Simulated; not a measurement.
# Simulated STM of Hf2CF2 MXene, 2 layers, AB, part 2 of 4

Aim: Tersoff-Hamann images and vacuum spectra of Hf2CF2 MXene, 2 layers, AB.

Plane-wave DFT, LDA, built-in PAW (the session's first sound run).

So far. Step 2 (Relaxation): The lattice constant a goes from 3.289 to 3.204 Å.

## 3. Band densities for the images

This step: plane-wave DFT, LDA, built-in PAW; Tersoff-Hamann images.

In the Tersoff-Hamann model the current follows the density of the states between the Fermi level and the bias, at the tip's place. That density is a faint tail, so the mesh is dense, empty bands are added and converged tightly, and narrow windows give the spectrum.

The cell differs from the one that the last finished run ended in (c 54.781 → 29.870 Å).

The input, input.yaml:

```yaml
crystal:
  lattice:
    - [3.2035570476, 0.0, 0.0]
    - [-1.6017785238, 2.7743617857, 0.0]
    - [0.0, 0.0, 29.8703520244]
  atoms:
    - { symbol: F, position: [0.3333333333, 0.6666666667, 0.284563101] }
    - { symbol: Hf, position: [0.6666666667, 0.3333333333, 0.3283145554] }
    - { symbol: C, position: [0.0, 0.0, 0.3682678756] }
    - { symbol: Hf, position: [0.3333333333, 0.6666666667, 0.4082231797] }
    - { symbol: F, position: [0.6666666667, 0.3333333333, 0.4519769701] }
    - { symbol: F, position: [0.6666666667, 0.3333333333, 0.5480230299] }
    - { symbol: Hf, position: [0.0, 0.0, 0.5917768203] }
    - { symbol: C, position: [0.3333333333, 0.6666666667, 0.6317321244] }
    - { symbol: Hf, position: [0.6666666667, 0.3333333333, 0.6716854446] }
    - { symbol: F, position: [0.0, 0.0, 0.715436899] }
kpoints:
  mp_grid: { grid: [24, 24, 1] }
hamiltonian:
  xc: lda
scf:
  occupations: { method: fermi_dirac, width: 0.05 }
  convergence: { dr2_threshold: 1.0e-09 }
  n_extra_bands: 18
efield:
  axis: 3
  dipole_correction: true
  ramp_position: 0.97
  ramp_width: 0.06
output:
  band_densities:
    - { e_range: [-1.0, 0] }
    - { e_range: [-1.5, 0] }
    - { e_range: [-2.5, 0] }
    - { e_range: [0, 1.0] }
    - { e_range: [0, 1.5] }
    - { e_range: [0, 2.5] }
    - { e_range: [-3.0, -2.8] }
    - { e_range: [-2.8, -2.6] }
    - { e_range: [-2.6, -2.4] }
    - { e_range: [-2.4, -2.2] }
    - { e_range: [-2.2, -2.0] }
    - { e_range: [-2.0, -1.8] }
    - { e_range: [-1.8, -1.6] }
    - { e_range: [-1.6, -1.4] }
    - { e_range: [-1.4, -1.2] }
    - { e_range: [-1.2, -1.0] }
    - { e_range: [-1.0, -0.8] }
    - { e_range: [-0.8, -0.6] }
    - { e_range: [-0.6, -0.4] }
    - { e_range: [-0.4, -0.2] }
    - { e_range: [-0.2, 0.0] }
    - { e_range: [0.0, 0.2] }
    - { e_range: [0.2, 0.4] }
    - { e_range: [0.4, 0.6] }
    - { e_range: [0.6, 0.8] }
    - { e_range: [0.8, 1.0] }
    - { e_range: [1.0, 1.2] }
    - { e_range: [1.2, 1.4] }
    - { e_range: [1.4, 1.6] }
    - { e_range: [1.6, 1.8] }
    - { e_range: [1.8, 2.0] }
    - { e_range: [2.0, 2.2] }
    - { e_range: [2.2, 2.4] }
    - { e_range: [2.4, 2.6] }
    - { e_range: [2.6, 2.8] }
    - { e_range: [2.8, 3.0] }
  band_residual_tolerance: 0.0001
  dos: { projected: true, e_range: [-5, 4] }
  write_potential: true
  write_density: true
  volumetric_format: npy
basis:
  ecutwfc: "600 eV"
```

Launch:

```
dft run input.yaml --threads 4 --pin off --max-ram 6144MiB --backend cpu --events-out ev --progress --plain --runs-dir out
```

Numbers of over 12 decimals in the logs are rounded to 6 here.

Output:

```text
[...]
Crystal: 10 atoms, lattice volume = 265.482 Å³
Basis set: ecut = 600 eV, 8831 PW (Γ)
Bands: 88, of which v1, the nominal top of the filled ones, is band 70 counted from 1 (69 counted from 0)
Symmetry: 6 space group operations
k-points: 61 of 576 (time reversal used)
[...]
SCF iter   1: F=—  HF=-65579.727159 eV  |F-HF|=—  |Δ(HF+E_count)|=         —  Δρ=8.28e-3  dr2=1.55e-1  ethr=1.77e-3  p=0.000 e·Å  D=2.10e-13 V/Å  ΔV_dip=-0.00 eV  dr2_dipole=6.57e-8  V_vac-E_F(+/−)=3.88/3.88 eV  ⟨swp⟩=6.4  Hψ=20233  notcnv=0  defer=240
efield: sawtooth ramp at fractional position 0.9700 (set: `efield.ramp_position`, or a place that a band, a saddle search or an elastic batch's reference lends), width 0.0600; the density the first Hamiltonian is built on has a dipole p = 0.000 e·Å; the dipole correction subtracts the counter field D = 2.10e-13 V/Å, which shifts the + side's vacuum level by -0.00 eV against the − side's; the planar-averaged density in the ramp window peaks in size at 5.3e-5 e/Å³
[...]
SCF iter   2: F=—  HF=-65579.736536 eV  |F-HF|=—  |Δ(HF+E_count)|=   9.38e-3  Δρ=8.11e-3  dr2=1.06e-1  ethr=1.10e-4  p=-0.000 e·Å  D=-3.03e-6 V/Å  ΔV_dip=0.00 eV  dr2_dipole=1.03e-7  V_vac-E_F(+/−)=3.81/3.81 eV  ⟨swp⟩=2.9  Hψ=11002  notcnv=0  defer=610
[...]
SCF iter  10: F=-65579.706021 eV  HF=-65579.706021 eV  |F-HF|=5.82e-11  |Δ(HF+E_count)|=  5.24e-10  Δρ=2.48e-7  dr2=9.35e-11  ethr=1.00e-12  p=-0.000 e·Å  D=-1.87e-9 V/Å  ΔV_dip=0.00 eV  dr2_dipole=5.90e-14  V_vac-E_F(+/−)=3.74/3.74 eV  ⟨swp⟩=17.0  Hψ=21809  notcnv=0
SCF 1 converged in 10 iterations: F = -65579.706021 eV  dr2 = 9.35e-11
[...]
NSCF: frozen V_eff on 6 k-points
efield: sawtooth ramp at fractional position 0.9700 (kept from the solve that this one continues, or follows in the run), width 0.0600; the density the first Hamiltonian is built on has a dipole p = -0.000 e·Å; the dipole correction subtracts the counter field D = -1.87e-9 V/Å, which shifts the + side's vacuum level by +0.00 eV against the − side's; the planar-averaged density in the ramp window peaks in size at 1.6e-7 e/Å³
[...]
SCF converged after 10 iterations
Free energy (F): -65579.706021 eV
[...]
Internal energy: -65579.688893 eV  (E = F + TS)
E sigma→0 (E₀):  -65579.697457 eV
Entropy (-TS):   -0.017128 eV (-1.713 meV/atom)
Fermi energy:    6.371068 eV
Dipole field:    D = 0.000000 V/Å  (p = 0.000000 e·Å, saw-weighted, corrected)
Work function:   Φ+ = 3.7405 eV   Φ− = 3.7405 eV
Levels:          The Fermi level and band energies are counted from a zero that moves with the ramp; work functions are not
[...]
--- Band table (eV; the first three rows and the last of 61) ---
  k-point 0: bands = [... 66 lower, 2.9709, 2.9709, 6.5959, 6.5959, 6.5960, 6.5960, 6.8777, 6.8970, ... 14 higher]
  k-point 1: bands = [... 66 lower, 2.9596, 2.9646, 6.4949, 6.5017, 6.6405, 6.6408, 6.8976, 6.9131, ... 14 higher]
  k-point 2: bands = [... 66 lower, 2.9433, 2.9480, 6.2510, 6.2616, 6.7728, 6.7732, 6.9568, 6.9686, ... 14 higher]
  k-point 60: bands = [... 66 lower, 2.5319, 2.5319, 6.8041, 6.8041, 7.7127, 7.7369, 7.7369, 7.7662, ... 14 higher]
--- Band densities, each state counted as filled ---
  window                                       electrons  max residual (eV)  cut levels
  e_range: [-1, 0]                              1.875000             2.7e-6           0
  e_range: [-1.5, 0]                            2.666667             3.0e-6           0
  e_range: [-2.5, 0]                            4.000000             3.1e-6           0
  e_range: [0, 1]                               2.284722             3.4e-5           0
  e_range: [0, 1.5]                             3.656250             3.4e-5           0
  e_range: [0, 2.5]                             8.222222             3.5e-5           0
  e_range: [-3, -2.8]                           0.000000                  -           0
  e_range: [-2.8, -2.6]                         0.000000                  -           0
  e_range: [-2.6, -2.4]                         0.062500             1.6e-6           0
  e_range: [-2.4, -2.2]                         0.250000             1.7e-6           0
  e_range: [-2.2, -2]                           0.333333             1.8e-6           0
  e_range: [-2, -1.8]                           0.166667             2.1e-6           0
  e_range: [-1.8, -1.6]                         0.375000             3.1e-6           0
  e_range: [-1.6, -1.4]                         0.291667             3.0e-6           0
  e_range: [-1.4, -1.2]                         0.291667             2.7e-6           0
  e_range: [-1.2, -1]                           0.375000             1.6e-6           0
  e_range: [-1, -0.8]                           0.333333             1.9e-6           0
  e_range: [-0.8, -0.6]                         0.416667             2.5e-6           0
  e_range: [-0.6, -0.4]                         0.437500             2.7e-6           0
  e_range: [-0.4, -0.2]                         0.270833             2.0e-6           0
  e_range: [-0.2, 0]                            0.416667             2.2e-6           0
  e_range: [0, 0.2]                             0.416667             1.7e-5           0
  e_range: [0.2, 0.4]                           0.513889             1.8e-5           0
  e_range: [0.4, 0.6]                           0.604167             3.4e-5           0
  e_range: [0.6, 0.8]                           0.437500             2.4e-5           0
  e_range: [0.8, 1]                             0.312500             2.1e-5           0
  e_range: [1, 1.2]                             0.649306             2.9e-5           0
  e_range: [1.2, 1.4]                           0.423611             2.3e-5           0
  e_range: [1.4, 1.6]                           0.527778             2.3e-5           0
  e_range: [1.6, 1.8]                           0.687500             3.4e-5           0
  e_range: [1.8, 2]                             0.833333             3.4e-5           0
  e_range: [2, 2.2]                             0.854167             3.5e-5           0
  e_range: [2.2, 2.4]                           1.013889             3.2e-5           0
  e_range: [2.4, 2.6]                           1.614583             3.1e-5           0
  e_range: [2.6, 2.8]                           1.500000             2.9e-5           0
  e_range: [2.8, 3]                             1.805556             3.2e-5           0
```

Run time: 100 s. Hardware: 4 threads of Arm Neoverse V2, shared host; peak memory 2.8 GiB; 6.5 min of CPU time.

Numbers from this step:

* energy at zero smearing: -65579.6975 eV
* work function, upper face: 3.740 eV
* dipole along the normal: 4.13e-7 e·Å
* decay constant at -1 V: 1.190 Å⁻¹
* decay constant at -1.5 V: 1.222 Å⁻¹
* decay constant at -2.5 V: 1.264 Å⁻¹
* decay constant at +1 V: 0.9967 Å⁻¹
* decay constant at +1.5 V: 0.8484 Å⁻¹
* decay constant at +2.5 V: 0.7767 Å⁻¹

Tip height over the top atom over a1 and a2. Constant current at the density 6.412e-07 e/Å^3, sample bias +1 V.

Ten even steps from '0' (3.954 Å) to '9' (4.052 Å):
```
999887655433323334556788999
998877654433333344567788999
988776554433333445567788999
887766544333333445667788888
777665544333334455667778888
766555443333334455566777777
655544433333334445556666666
554444333333334444555555555
444433333333333444444555544
333333333333333333344444443
333333333333333333333333333
233333333333333222222222222
223333333333322222111111222
233334444333322211111111122
233444444433222110000001122
334445544433221100000001122
344555554433221000000001223
455566555433211000000011233
556666655443211000000112344
667777665443211000001123445
777777765543211000011234556
788887765543211000112345567
888888765543211111123455678
999988765543221112234556788
999988765443222222344567889
999988765433222223345678899
999987765433222233456778999
```
Columns: a1 from 0 to 0.963; rows upwards: a2 from 0 to 0.963.

Tip height over the top atom over a1 and a2. Constant current at the density 1.895e-03 e/Å^3, sample bias +2.5 V.

Ten even steps from '_' (2.463 Å) to '@' (2.528 Å):
```
______..::::--==++++**************++++==--::::..______
____....::----==++++************++++==----::....______
......::----====++++**********++++====----::......____
..::::----====++++++++****++++++++====----::::........
::::----====++++++++++++++++++++++====----::::::::::::
------====++++++++++++++++++++++++====----------::----
========++++++++++++++++++++++++++========------------
++++++++++++++++++++++++++++++++++++++++==============
++++++++++++++++++++++++++++++++++++++++++++++++++++++
********++++++++++++++++++++**************************
**********++++++++++++++************################**
##********++++++++++++********##########%%%%%%########
##******++++++++++++++******######%%%%%%%%%%%%%%%%####
##******++++++++++++******####%%%%%%%%@@@@@@%%%%%%%%##
##****++++++++++++++****####%%%%%%@@@@@@@@@@@@%%%%%%##
****++++++++++++++++****####%%%%@@@@@@@@@@@@@@%%%%####
**++++==========++++****##%%%%@@@@@@@@@@@@@@@@%%%%##**
++++============++++**####%%%%@@@@@@@@@@@@@@%%%%####**
++==----------==++++**####%%@@@@@@@@@@@@@@@@%%####**++
==------------====++**##%%%%@@@@@@@@@@@@@@%%%%##**++==
--::::::::::----==++**##%%%%@@@@@@@@@@@@%%%%##**++==--
::::....::::----==++**##%%%%%%@@@@@@%%%%%%##**++==----
..........::----==++**####%%%%%%%%%%%%####**++==----::
..____....::::--==++**####%%%%%%%%%%####**++==--::::..
________..::----==++**######%%%%######**++==----::..__
________..::----==++****##########****++==----::..____
______....::--==++++****########****++++==--::....____
```
Columns: a1 from 0 to 0.963; rows upwards: a2 from 0 to 0.963.

Tip height over the top atom over a1 and a2. Constant current at the density 4.642e-06 e/Å^3, sample bias -1.5 V.

Ten even steps from '_' (2.29 Å) to '@' (2.71 Å):
```
@@@@@@@@%%##**++==----::......::----==++**##%%@@@@@@@@
@@@@@@%%####**++==--::........::--==++**####%%@@@@@@@@
@@@@%%%%##**++==--::..........::--==++**##%%%%@@@@@@@@
%%%%####**++==--::....____....::--==++**####%%%%@@@@@@
%%####**++==--::....______....::--==++**####%%%%%%%%%%
##****++==--::....________....::--==++****######%%####
**++++==--::....__________....::--==++++****########**
++====--::....____________....::--====++**************
==----::....______________....::----==++++++++++++++++
----::....________________....::----======++++++======
::::....__________________....::::------========------
::......________________......::::::--------------::::
..............................::::::::--------::::::::
..............................::::::::::::::::::::::..
::::::::::::::::::::::::::::::::::::::::::::::::::::::
::--------------------::::::::::::::::::::::::::::::::
----==============------::::::::::::::::::::::::::::--
====++++++++++++======----::::::::::::::::::::::----==
++++**********++++++==------::::::::::::::::------==++
****########******++====----::::::::::::::----====++**
######%%######****++++==----::::::::::::----==++++****
%%%%%%%%%%%%####**++++==----::::::::::----==++++**####
%%@@@@@@%%%%####**++++==--::::::::::::--==++++**####%%
@@@@@@@@@@%%%%##**++==----::::::::::----==++**##%%%%@@
@@@@@@@@@@%%####**++==--::::::::::::--==++**####%%@@@@
@@@@@@@@@@%%##****++==--::::..::::--==++****##%%@@@@@@
@@@@@@@@%%%%##**++==--::::....::::--==++**##%%%%@@@@@@
```
Columns: a1 from 0 to 0.963; rows upwards: a2 from 0 to 0.963.

Tip height over the top atom over a1 and a2. Constant current at the density 6.340e-06 e/Å^3, sample bias -2.5 V.

Values in Å, 12 rows by 16 columns, each cell a mean:
```
2.69 2.67 2.64 2.58 2.51 2.44 2.38 2.35 2.36 2.40 2.47 2.54 2.60 2.65 2.68 2.70
2.65 2.62 2.57 2.51 2.44 2.37 2.33 2.32 2.36 2.42 2.49 2.55 2.61 2.65 2.67 2.67
2.58 2.54 2.49 2.42 2.36 2.31 2.29 2.31 2.36 2.42 2.49 2.54 2.59 2.61 2.62 2.61
2.50 2.45 2.40 2.34 2.30 2.28 2.28 2.31 2.36 2.41 2.47 2.51 2.54 2.55 2.55 2.53
2.41 2.37 2.33 2.30 2.29 2.29 2.30 2.32 2.35 2.40 2.43 2.46 2.48 2.48 2.47 2.45
2.36 2.35 2.34 2.33 2.33 2.33 2.33 2.34 2.36 2.39 2.41 2.42 2.43 2.42 2.41 2.39
2.39 2.39 2.40 2.41 2.40 2.40 2.39 2.38 2.38 2.39 2.40 2.40 2.40 2.39 2.39 2.38
2.46 2.48 2.49 2.50 2.48 2.46 2.44 2.42 2.40 2.40 2.39 2.39 2.40 2.40 2.41 2.43
2.55 2.57 2.58 2.57 2.55 2.52 2.48 2.44 2.41 2.40 2.39 2.40 2.42 2.44 2.48 2.52
2.63 2.64 2.64 2.62 2.58 2.54 2.49 2.44 2.41 2.39 2.40 2.42 2.46 2.51 2.56 2.60
2.68 2.68 2.67 2.64 2.59 2.54 2.47 2.42 2.39 2.39 2.41 2.46 2.52 2.58 2.62 2.66
2.70 2.69 2.67 2.62 2.57 2.50 2.44 2.39 2.37 2.39 2.44 2.50 2.57 2.63 2.67 2.69
```
Columns: a1 from 0 to 0.963; rows upwards: a2 from 0 to 0.963.

Density over a1 and a2. Constant height 4 Å over the top atom, sample bias +1.5 V.

Ten even steps from '_' (4.25 × 1e-6 e/Å³) to '@' (4.53 × 1e-6 e/Å³):
```
@@@@@@%%##**++====--::::......::::--====++**##%%@@@@@@
@@@@%%##****++==----::::::::::::----==++****##%%@@@@@@
%%%%####**++====--::::::::::::::--====++**####%%%%@@@@
%%##****++====----::::::::::::----====++****##%%%%%%%%
##****++====----::::::::::::::----====++****##########
**++++====----::::::::::::::::----====++++************
++======----::::::::::::::::::----======++++++++++++++
====------::::::::::::::::::::------==========++======
------::::::::::::::::::::::::::----------========----
::::::::::::::::::::::::::::::::::::::--------------::
::::::::::::::::::::::::::::::::::::::::::::::::::::::
....::::::::::::::::::::::::..........................
....::::::::::::::::::::::............................
....::::::::::::::::::::..........______________......
..::::::----------::::::......____________________....
::::----------------::::......__________________......
::----==========----::::....____________________....::
--================--::::....__________________....::::
====++++++++++====----::....________________....::----
++++********++++==----::....______________....::----==
******##******++====--::....____________....::--====++
############**++====--::....__________....::--====++**
%%%%%%%%%%##**++++==--::....________....::--==++++**##
%%@@@@%%%%##**++====--::......__......::--====++**##%%
@@@@@@@@%%##**++==----::............::----==++**##%%@@
@@@@@@@@%%##**++==--::::..........::::--==++**##%%@@@@
@@@@@@%%%%##**++==--::::........::::--==++**##%%%%@@@@
```
Columns: a1 from 0 to 0.963; rows upwards: a2 from 0 to 0.963.

(Continued in part 3 of 4.)

[Logs are printed without paths, hosts, clocks, repeated set-up lines and the standing remarks that a program may print on its own settings, such as how far it seeks lower states.]

[Hosts, paths, dates, database ids (printed as entryN), source tags and the programs' standing remarks are cut or masked in the printed files.]
